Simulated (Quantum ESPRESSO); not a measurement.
# 1T-HfSSe, 1 layer: a series in the field along the normal, part 3 of 4

Aim: how the results for 1T-HfSSe, 1 layer change with the field along the normal.

Quantum ESPRESSO 7.5; plane-wave DFT, PBE, GBRV ultrasoft pseudopotentials.

So far. Step 2 (Variable-cell relaxation of the reference):  The last row is no step: it is a fresh SCF in the final cell with a new plane-wave basis, -1 meV from the row before.

**5. Band structure, 0 V/Å**

Bands along a path place the edges.

Contents of m0.bands.in:

```
&control
  prefix = 'm0.bands'
  outdir = './out'
  pseudo_dir = './pseudo'
  calculation = 'bands'
  tefield = .true.
  dipfield = .true.
/
&system
  ibrav = 0
  nat = 3
  ntyp = 3
  ecutwfc = 40
  ecutrho = 200
  occupations = 'smearing'
  smearing = 'fd'
  degauss = 0.002
  edir = 3
  emaxpos = 0.97
  eopreg = 0.04
  eamp = 0.0
  nbnd = 18
/
&electrons
  conv_thr = 1e-07
  mixing_beta = 0.4
  electron_maxstep = 120
  mixing_mode = 'local-TF'
/
ATOMIC_SPECIES
  Se  78.9710  se_pbe_v1.uspp.F.UPF
  Hf  178.4900  hf_pbe_v1.uspp.F.UPF
  S   32.0600  s_pbe_v1.4.uspp.F.UPF
CELL_PARAMETERS angstrom
  3.67791337200000 0.00000000000000 0.00000000000000
  -1.83895668600000 3.18516641300000 0.00000000000000
  0.00000000000000 0.00000000000000 20.36212157500000
ATOMIC_POSITIONS crystal
  Se  0.666666666700 0.333333333300 0.425662042700
  Hf  0.000000000000 0.000000000000 0.505825737200
  S   0.333333333300 0.666666666700 0.574471910900
K_POINTS crystal_b
4
  0.0000000000 0.0000000000 0.0000000000 10
  0.5000000000 0.0000000000 0.0000000000 10
  0.3333333333 0.3333333333 0.0000000000 10
  0.0000000000 0.0000000000 0.0000000000 1
```

On the command line:

```sh
$ cp -r out/m0.scf.save out/m0.bands.save
$ cp out/m0.scf.xml out/m0.bands.xml
$ OMP_NUM_THREADS=1 mpirun -n 4 pw.x -nk 4 -in m0.bands.in > m0.bands.out
```

The program printed:

```text
[banner, memory and clock lines left out]
Program PWSCF v.7.5 starts

          URL

     Presently no symmetry can be used with electric field

     Atomic positions and unit cell read from directory:
     ./out/m0.bands.save/

     G-vector sticks info

     bravais-lattice index     =            0
     lattice parameter (alat)  =       6.9502  a.u.
     unit-cell volume          =    1609.7308 (a.u.)^3
     number of atoms/cell      =            3
     number of atomic types    =            3
     number of electrons       =        24.00
     number of Kohn-Sham states=           18
     kinetic-energy cutoff     =      40.0000  Ry
     charge density cutoff     =     200.0000  Ry
     Exchange-correlation=  SLA  PW   PBX  PBC
                           (   1   4   3   4   0   0   0)

     celldm(1)=   6.950249  celldm(2)=   0.000000  celldm(3)=   0.000000
     celldm(4)=   0.000000  celldm(5)=   0.000000  celldm(6)=   0.000000

     crystal axes: (cart. coord. in units of alat)
               a(1) = (   1.000000   0.000000   0.000000 )
               a(2) = (  -0.500000   0.866025   0.000000 )
               a(3) = (   0.000000   0.000000   5.536324 )

     reciprocal axes: (cart. coord. in units 2 pi/alat)
               b(1) = (  1.000000  0.577350 -0.000000 )
               b(2) = (  0.000000  1.154701  0.000000 )
               b(3) = (  0.000000 -0.000000  0.180625 )

     PseudoPot. # 1 for Se read from file:
     ./pseudo/se_pbe_v1.uspp.F.UPF
     Pseudo is Ultrasoft + core correction, Zval =  6.0
     Generated by new atomic code, or converted to UPF format
     Using radial grid of  877 points,  6 beta functions with:
                l(1) =   0
                l(2) =   0
                l(3) =   1
                l(4) =   1
                l(5) =   2
                l(6) =   2
     Q(r) pseudized with  8 coefficients,  rinner =    1.300   1.300   1.300
                                                       1.300   1.300

     PseudoPot. # 2 for Hf read from file:
     ./pseudo/hf_pbe_v1.uspp.F.UPF
     Pseudo is Ultrasoft + core correction, Zval = 12.0
     Generated by new atomic code, or converted to UPF format
     Using radial grid of  921 points,  8 beta functions with:
                l(1) =   0
                l(2) =   0
                l(3) =   0
                l(4) =   1
                l(5) =   1
                l(6) =   2
                l(7) =   2
                l(8) =   3
     Q(r) pseudized with  6 coefficients,  rinner =    1.200   1.200   1.200
                                                       1.200   1.200   1.200
                                                       1.200

     PseudoPot. # 3 for S  read from file:
     ./pseudo/s_pbe_v1.4.uspp.F.UPF
     Pseudo is Ultrasoft + core correction, Zval =  6.0
     Generated by new atomic code, or converted to UPF format
     Using radial grid of  907 points,  6 beta functions with:
                l(1) =   0
                l(2) =   0
                l(3) =   1
                l(4) =   1
                l(5) =   2
                l(6) =   2
     Q(r) pseudized with  8 coefficients,  rinner =    1.300   1.300   1.300
                                                       1.300   1.300

     atomic species   valence    mass     pseudopotential
     Se                6.00    78.97100     Se( 1.00)
     Hf               12.00   178.49000     Hf( 1.00)
     S                 6.00    32.06000     S ( 1.00)

     No symmetry found

   Cartesian axes

     site n.     atom                  positions (alat units)
         1        Se     tau(   1) = (   0.5000000   0.2886751   2.3566032  )
         2        Hf     tau(   2) = (   0.0000000   0.0000000   2.8004154  )
         3        S      tau(   3) = (  -0.0000000   0.5773503   3.1804629  )

     number of k points=    31  Fermi-Dirac smearing, width (Ry)=  0.0020
                       cart. coord. in units 2pi/alat
        k(    1) = (   0.0000000   0.0000000   0.0000000), wk =   0.0645161
        k(    2) = (   0.0500000   0.0288675   0.0000000), wk =   0.0645161
        k(    3) = (   0.1000000   0.0577350   0.0000000), wk =   0.0645161
        k(    4) = (   0.1500000   0.0866025   0.0000000), wk =   0.0645161
        k(    5) = (   0.2000000   0.1154701   0.0000000), wk =   0.0645161
        k(    6) = (   0.2500000   0.1443376   0.0000000), wk =   0.0645161
        k(    7) = (   0.3000000   0.1732051   0.0000000), wk =   0.0645161
        k(    8) = (   0.3500000   0.2020726   0.0000000), wk =   0.0645161
        k(    9) = (   0.4000000   0.2309401   0.0000000), wk =   0.0645161
        k(   10) = (   0.4500000   0.2598076   0.0000000), wk =   0.0645161
        k(   11) = (   0.5000000   0.2886751   0.0000000), wk =   0.0645161
        k(   12) = (   0.4833333   0.3175426   0.0000000), wk =   0.0645161
        k(   13) = (   0.4666667   0.3464102   0.0000000), wk =   0.0645161
        k(   14) = (   0.4500000   0.3752777   0.0000000), wk =   0.0645161
        k(   15) = (   0.4333333   0.4041452   0.0000000), wk =   0.0645161
        k(   16) = (   0.4166667   0.4330127   0.0000000), wk =   0.0645161
        k(   17) = (   0.4000000   0.4618802   0.0000000), wk =   0.0645161
        k(   18) = (   0.3833333   0.4907477   0.0000000), wk =   0.0645161
        k(   19) = (   0.3666667   0.5196152   0.0000000), wk =   0.0645161
        k(   20) = (   0.3500000   0.5484828   0.0000000), wk =   0.0645161
        k(   21) = (   0.3333333   0.5773503   0.0000000), wk =   0.0645161
        k(   22) = (   0.3000000   0.5196152   0.0000000), wk =   0.0645161
        k(   23) = (   0.2666667   0.4618802   0.0000000), wk =   0.0645161
        k(   24) = (   0.2333333   0.4041452   0.0000000), wk =   0.0645161
        k(   25) = (   0.2000000   0.3464102   0.0000000), wk =   0.0645161
        k(   26) = (   0.1666667   0.2886751   0.0000000), wk =   0.0645161
        k(   27) = (   0.1333333   0.2309401   0.0000000), wk =   0.0645161
        k(   28) = (   0.1000000   0.1732051   0.0000000), wk =   0.0645161
        k(   29) = (   0.0666667   0.1154701   0.0000000), wk =   0.0645161
        k(   30) = (   0.0333333   0.0577350   0.0000000), wk =   0.0645161
        k(   31) = (   0.0000000   0.0000000   0.0000000), wk =   0.0645161

     Dense  grid:    76985 G-vectors     FFT dimensions: (  32,  32, 180)

     Smooth grid:    54671 G-vectors     FFT dimensions: (  27,  27, 160)

     Check: negative core charge=   -0.000013

     The potential is recalculated from file :
     ./out/m0.bands.save/charge-density

     negative rho (up, down):  1.101E-01 0.000E+00

     Adding external electric field

     Computed dipole along edir(3) :
        Dipole                0.0018 Ry au,          0.0047 Debye
        Dipole field          0.0000 Ry au,

        Potential amp.       -0.0011 Ry
        Total length         36.9397 bohr

     Starting wfcs are   21 randomized atomic wfcs

     Band Structure Calculation
     Davidson diagonalization with overlap

     ethr =  4.17E-10,  avg # of iterations = 62.7

     End of band structure calculation

          k = 0.0000 0.0000 0.0000 (  6767 PWs)   bands (ev):

   -64.1817 -32.8286 -32.7427 -32.7427 -15.0578 -13.8307  -6.2592  -4.6378
    -4.6378  -3.0640  -1.7839  -1.7839  -0.1515  -0.1515   0.4295   2.5629
     3.0749   3.1523

          k = 0.0500 0.0289 0.0000 (  6789 PWs)   bands (ev):

   -64.1815 -32.8277 -32.7469 -32.7437 -15.0305 -13.8297  -6.2275  -4.7179
    -4.6256  -2.9951  -2.0201  -1.8749  -0.1222  -0.0442   0.5022   2.6384
     3.0613   3.1637

          k = 0.1000 0.0577 0.0000 (  6798 PWs)   bands (ev):

   -64.1812 -32.8254 -32.7590 -32.7464 -14.9504 -13.8265  -6.1350  -4.9072
    -4.5916  -2.8742  -2.5298  -2.0868  -0.1488   0.2136   0.6950   2.7361
     2.8754   3.2974

          k = 0.1500 0.0866 0.0000 (  6818 PWs)   bands (ev):

   -64.1806 -32.8218 -32.7776 -32.7506 -14.8232 -13.8211  -5.9933  -5.1244
    -4.5445  -3.2572  -2.6516  -2.3288  -0.2632   0.5242   0.9145   2.5358
     3.1058   3.3400

          k = 0.2000 0.1155 0.0000 (  6812 PWs)   bands (ev):

   -64.1798 -32.8173 -32.8006 -32.7559 -14.6584 -13.8123  -5.8385  -5.3077
    -4.4972  -3.8733  -2.6180  -2.5475  -0.4265   0.8267   1.1148   2.4980
     3.3533   3.3972

          k = 0.2500 0.1443 0.0000 (  6852 PWs)   bands (ev):

   -64.1790 -32.8275 -32.8111 -32.7617 -14.4714 -13.7974  -5.7990  -5.3638
    -4.4641  -4.3888  -2.7163  -2.6979  -0.6022   1.0924   1.2996   2.6702
     3.4242   3.7379

          k = 0.3000 0.1732 0.0000 (  6862 PWs)   bands (ev):

   -64.1782 -32.8527 -32.8062 -32.7676 -14.2855 -13.7692  -5.9820  -5.3083
    -4.6508  -4.4547  -2.8828  -2.8260  -0.7564   1.3166   1.4822   3.0152
     3.5402   4.1032

          k = 0.3500 0.2021 0.0000 (  6872 PWs)   bands (ev):

   -64.1775 -32.8756 -32.8015 -32.7729 -14.1339 -13.7148  -6.2815  -5.3065
    -4.6079  -4.4676  -3.1148  -2.8832  -0.8726   1.5054   1.6583   3.4685
     3.6711   4.0523

          k = 0.4000 0.2309 0.0000 (  6880 PWs)   bands (ev):

   -64.1769 -32.8936 -32.7978 -32.7771 -14.0426 -13.6317  -6.5799  -5.2885
    -4.4915  -4.4893  -3.3110  -2.9052  -0.9512   1.6595   1.8004   3.7125
     3.7854   4.0605

          k = 0.4500 0.2598 0.0000 (  6876 PWs)   bands (ev):

   -64.1765 -32.9051 -32.7954 -32.7798 -14.0024 -13.5538  -6.7895  -5.2392
    -4.5125  -4.4446  -3.4074  -2.9101  -0.9972   1.7658   1.8760   3.6272
     3.8611   4.1572

          k = 0.5000 0.2887 0.0000 (  6854 PWs)   bands (ev):

   -64.1764 -32.9090 -32.7946 -32.7807 -13.9917 -13.5226  -6.8642  -5.2106
    -4.5207  -4.4487  -3.4263  -2.9103  -1.0126   1.8044   1.8936   3.6596
     3.8874   3.9626

          k = 0.4833 0.3175 0.0000 (  6883 PWs)   bands (ev):

   -64.1764 -32.9084 -32.7945 -32.7820 -13.9870 -13.5234  -6.8512  -5.2190
    -4.5271  -4.4380  -3.4274  -2.9801  -0.9527   1.7877   1.8849   3.6746
     3.7861   4.0773

          k = 0.4667 0.3464 0.0000 (  6883 PWs)   bands (ev):

   -64.1763 -32.9067 -32.7943 -32.7854 -13.9734 -13.5259  -6.8123  -5.2435
    -4.5415  -4.4112  -3.4349  -3.1595  -0.7978   1.7440   1.8569   3.6030
     3.7780   4.2468

          k = 0.4500 0.3753 0.0000 (  6891 PWs)   bands (ev):

   -64.1763 -32.9038 -32.7939 -32.7909 -13.9518 -13.5296  -6.7485  -5.2813
    -4.5622  -4.3735  -3.4847  -3.3643  -0.5933   1.6836   1.8096   3.4594
     3.8686   4.4564

          k = 0.4333 0.4041 0.0000 (  6901 PWs)   bands (ev):

   -64.1762 -32.8998 -32.7984 -32.7934 -13.9239 -13.5343  -6.6609  -5.3284
    -4.5978  -4.3271  -3.6887  -3.4384  -0.3715   1.6087   1.7514   3.3275
     3.9674   4.7040

          k = 0.4167 0.4330 0.0000 (  6893 PWs)   bands (ev):

   -64.1761 -32.8947 -32.8073 -32.7928 -13.8921 -13.5392  -6.5514  -5.3802
    -4.6706  -4.2739  -3.8986  -3.4862  -0.1493   1.5149   1.6941   3.2285
     4.0421   4.9657

          k = 0.4000 0.4619 0.0000 (  6897 PWs)   bands (ev):

   -64.1760 -32.8888 -32.8172 -32.7922 -13.8595 -13.5433  -6.4228  -5.4331
    -4.8062  -4.2162  -4.0314  -3.5490   0.0648   1.4046   1.6395   3.1782
     4.0656   5.1335

          k = 0.3833 0.4907 0.0000 (  6889 PWs)   bands (ev):

   -64.1759 -32.8820 -32.8277 -32.7916 -13.8297 -13.5457  -6.2788  -5.4868
    -4.9925  -4.1586  -4.0792  -3.6281   0.2640   1.2917   1.5803   3.1870
     4.0241   5.2118

          k = 0.3667 0.5196 0.0000 (  6885 PWs)   bands (ev):

   -64.1758 -32.8746 -32.8382 -32.7911 -13.8065 -13.5454  -6.1254  -5.5490
    -5.1787  -4.1147  -4.0623  -3.7187   0.4357   1.1973   1.5126   3.2551
     3.9221   5.2551

          k = 0.3500 0.5485 0.0000 (  6897 PWs)   bands (ev):

   -64.1757 -32.8667 -32.8482 -32.7908 -13.7923 -13.5432  -5.9751  -5.6376
    -5.3060  -4.0905  -4.0069  -3.8103   0.5529   1.1491   1.4439   3.3687
     3.7822   5.2745

          k = 0.3333 0.5774 0.0000 (  6897 PWs)   bands (ev):

   -64.1757 -32.8606 -32.8551 -32.7907 -13.7878 -13.5416  -5.8857  -5.7102
    -5.3459  -4.0804  -3.9640  -3.8668   0.5900   1.1484   1.4065   3.4582
     3.6824   5.2793

          k = 0.3000 0.5196 0.0000 (  6903 PWs)   bands (ev):

   -64.1758 -32.8722 -32.8399 -32.7913 -13.8028 -13.5565  -6.0578  -5.5805
    -5.2139  -4.1255  -4.0539  -3.7121   0.5217   1.0524   1.5670   3.2097
     3.9753   5.2691

          k = 0.2667 0.4619 0.0000 (  6907 PWs)   bands (ev):

   -64.1761 -32.8780 -32.8221 -32.7931 -13.8449 -13.6132  -6.1484  -5.5100
    -4.9643  -4.1882  -4.1272  -3.4749   0.4079   0.9021   1.7610   2.9949
     4.2439   5.2641

          k = 0.2333 0.4041 0.0000 (  6895 PWs)   bands (ev):

   -64.1767 -32.8742 -32.8057 -32.7957 -13.9313 -13.6954  -6.0768  -5.4693
    -4.7802  -4.3646  -3.9694  -3.2078   0.2648   0.7664   1.8662   2.8524
     4.1359   5.1045

          k = 0.2000 0.3464 0.0000 (  6911 PWs)   bands (ev):

   -64.1775 -32.8608 -32.8025 -32.7879 -14.0935 -13.7557  -5.8930  -5.4221
    -4.7593  -4.4174  -3.7050  -2.9403   0.1320   0.6207   1.9104   2.6990
     3.7091   4.5608

          k = 0.1667 0.2887 0.0000 (  6893 PWs)   bands (ev):

   -64.1784 -32.8396 -32.8077 -32.7745 -14.3108 -13.7881  -5.7164  -5.4069
    -4.7572  -4.2836  -3.3899  -2.7166   0.0613   0.4781   1.7658   2.6934
     3.2112   4.0500

          k = 0.1333 0.2309 0.0000 (  6865 PWs)   bands (ev):

   -64.1793 -32.8153 -32.8121 -32.7631 -14.5406 -13.8064  -5.7202  -5.3941
    -4.5990  -3.9938  -3.0275  -2.5899   0.0531   0.3579   1.4589   2.7863
     2.8665   3.6162

          k = 0.1000 0.1732 0.0000 (  6849 PWs)   bands (ev):

   -64.1802 -32.8197 -32.7868 -32.7542 -14.7500 -13.8179  -5.9113  -5.2140
    -4.5515  -3.4458  -2.6582  -2.5647   0.0608   0.2363   1.1239   2.6127
     3.0212   3.2862

          k = 0.0667 0.1155 0.0000 (  6821 PWs)   bands (ev):

   -64.1810 -32.8244 -32.7639 -32.7479 -14.9157 -13.8251  -6.0950  -4.9724
    -4.5827  -2.8827  -2.6295  -2.2194   0.0314   0.0863   0.7983   2.7209
     2.8975   3.2682

          k = 0.0333 0.0577 0.0000 (  6813 PWs)   bands (ev):

   -64.1815 -32.8275 -32.7483 -32.7440 -15.0214 -13.8293  -6.2170  -4.7420
    -4.6218  -2.9751  -2.0851  -1.9083  -0.0871  -0.0446   0.5280   2.6620
     3.0308   3.1741

          k = 0.0000 0.0000 0.0000 (  6767 PWs)   bands (ev):

   -64.1817 -32.8286 -32.7427 -32.7427 -15.0578 -13.8307  -6.2592  -4.6378
    -4.6378  -3.0640  -1.7839  -1.7839  -0.1515  -0.1515   0.4295   2.5629
     3.0749   3.1523

     XML data file, pseudopotentials, collected wavefunctions

                                        0.00s GPU  (     588 calls)
```

It took 18 s on 4 MPI ranks of AMD EPYC 7R13 (Zen 3), shared host; peak memory 0.39 GiB.

Band numbers count within the set of bands kept for display. Electronic bands along the path, in eV, zero at the highest filled level of the SCF mesh; v1 is the highest filled band, c1 the lowest empty one:

```tsv
point	v4	v3	v2	v1	c1	c2	c3	c4
Γ	-2.85	-1.28	0.00	0.00	1.63	1.63	2.21	4.35
halfway	-2.68	-2.60	-0.93	-0.91	1.18	2.88	3.08	4.45
M	-2.74	-2.66	-1.64	-1.13	0.77	3.59	3.68	5.44
halfway	-2.89	-2.49	-2.11	-1.70	1.63	3.30	3.48	5.01
K	-3.56	-2.30	-2.18	-2.08	2.37	2.93	3.19	5.24
halfway	-2.97	-2.50	-1.61	-0.93	1.85	2.26	3.55	4.48
Γ	-2.85	-1.28	0.00	0.00	1.63	1.63	2.21	4.35
```

Along this path the valence top lies at Γ and the conduction bottom at M.

**6. Ground state, 0.05 V/Å**

Contents of m1.scf.in:

```
&control
  prefix = 'm1.scf'
  outdir = './out'
  pseudo_dir = './pseudo'
  calculation = 'scf'
  tprnfor = .true.
  tefield = .true.
  dipfield = .true.
/
&system
  ibrav = 0
  nat = 3
  ntyp = 3
  ecutwfc = 40
  ecutrho = 200
  occupations = 'smearing'
  smearing = 'fd'
  degauss = 0.002
  edir = 3
  emaxpos = 0.97
  eopreg = 0.04
  eamp = 0.00097235
  nbnd = 18
/
&electrons
  conv_thr = 1e-09
  mixing_beta = 0.4
  electron_maxstep = 120
  mixing_mode = 'plain'
  startingpot = 'file'
/
ATOMIC_SPECIES
  Se  78.9710  se_pbe_v1.uspp.F.UPF
  Hf  178.4900  hf_pbe_v1.uspp.F.UPF
  S   32.0600  s_pbe_v1.4.uspp.F.UPF
CELL_PARAMETERS angstrom
  3.67791337200000 0.00000000000000 0.00000000000000
  -1.83895668600000 3.18516641300000 0.00000000000000
  0.00000000000000 0.00000000000000 20.36212157500000
ATOMIC_POSITIONS crystal
  Se  0.666666666700 0.333333333300 0.425662042700
  Hf  0.000000000000 0.000000000000 0.505825737200
  S   0.333333333300 0.666666666700 0.574471910900
K_POINTS automatic
  12 12 1 0 0 0
```

On the command line:

```sh
$ cp -r out/m0.scf.save out/m1.scf.save
$ OMP_NUM_THREADS=1 mpirun -n 4 pw.x -nk 4 -in m1.scf.in > m1.scf.out
```

The program printed:

```text
[banner, memory and clock lines left out]
Program PWSCF v.7.5 starts
[...]
number of electrons       =        24.00
     number of Kohn-Sham states=           18
     kinetic-energy cutoff     =      40.0000  Ry
     charge density cutoff     =     200.0000  Ry
[...]
number of k points=    74  Fermi-Dirac smearing, width (Ry)=  0.0020
[...]
Dense  grid:    76985 G-vectors     FFT dimensions: (  32,  32, 180)
[...]
The initial density is read from file :
[...]
negative rho (up, down):  1.101E-01 0.000E+00
[...]
Starting wfcs are   21 randomized atomic wfcs
[...]
negative rho (up, down):  1.101E-01 0.000E+00
[...]
estimated scf accuracy    <       0.00168774 Ry
[...]
negative rho (up, down):  1.101E-01 0.000E+00
[...]
estimated scf accuracy    <       0.01035881 Ry
[...]
negative rho (up, down):  1.101E-01 0.000E+00
[...]
estimated scf accuracy    <       0.00000397 Ry
[...]
negative rho (up, down):  1.101E-01 0.000E+00
[...]
estimated scf accuracy    <       0.00000226 Ry
[...]
negative rho (up, down):  1.101E-01 0.000E+00
[...]
estimated scf accuracy    <       0.00000039 Ry
[...]
negative rho (up, down):  1.101E-01 0.000E+00
[...]
estimated scf accuracy    <       0.00000005 Ry
[...]
negative rho (up, down):  1.101E-01 0.000E+00
[...]
estimated scf accuracy    <       0.00000001 Ry
[...]
negative rho (up, down):  1.101E-01 0.000E+00
[...]
estimated scf accuracy    <          1.5E-09 Ry
[...]
negative rho (up, down):  1.101E-01 0.000E+00
[...]
Computed dipole along edir(3) :
        Dipole                0.0323 Ry au,          0.0822 Debye
        Dipole field          0.0003 Ry au,
        E field amplitude [Ha a.u.]:  9.7235E-04
        Potential amp.        0.0532 Ry
        Total length         36.9397 bohr
[...]
the Fermi energy is    -1.4036 ev
!    total energy              =    -226.98834357 Ry
     estimated scf accuracy    <          4.0E-10 Ry
     smearing contrib. (-TS)   =      -0.00000000 Ry
     internal energy E=F+TS    =    -226.98834357 Ry
[...]
one-electron contribution =    -726.96006880 Ry
     hartree contribution      =     363.13261158 Ry
     xc contribution           =    -113.91376348 Ry
     ewald contribution        =     250.75293183 Ry
     electric field correction =      -0.00005471 Ry
     convergence has been achieved in   9 iterations
     negative rho (up, down):  1.101E-01 0.000E+00
[...]
Total force =     0.004379     Total SCF correction =     0.000083
[...]
```

Wall time 43 s (4 MPI ranks); peak memory 0.81 GiB.

Numbers from this step:

```
free energy                          : -3088.3337 eV
Fermi energy                         : -1.404 eV
dipole along the normal              : 0.01711 e·Å
valence top, on the run's zero       : -1.780 eV
conduction bottom, on the run's zero : -1.006 eV
gap by band count                    : 0.7739 eV
```

(Continued in part 4 of 4.)

[Logs are printed without paths, hosts, clocks, repeated set-up lines and the standing remarks that a program may print on its own settings, such as how far it seeks lower states.]

[Hosts, paths, dates, database ids (printed as entryN), source tags and the programs' standing remarks are cut or masked in the printed files.]

[Maps of the electrostatic potential energy from the unnamed code leave out the sawtooth potential of an applied field or a dipole correction, so their vacuum need not be flat; planar profiles and work functions include it.]
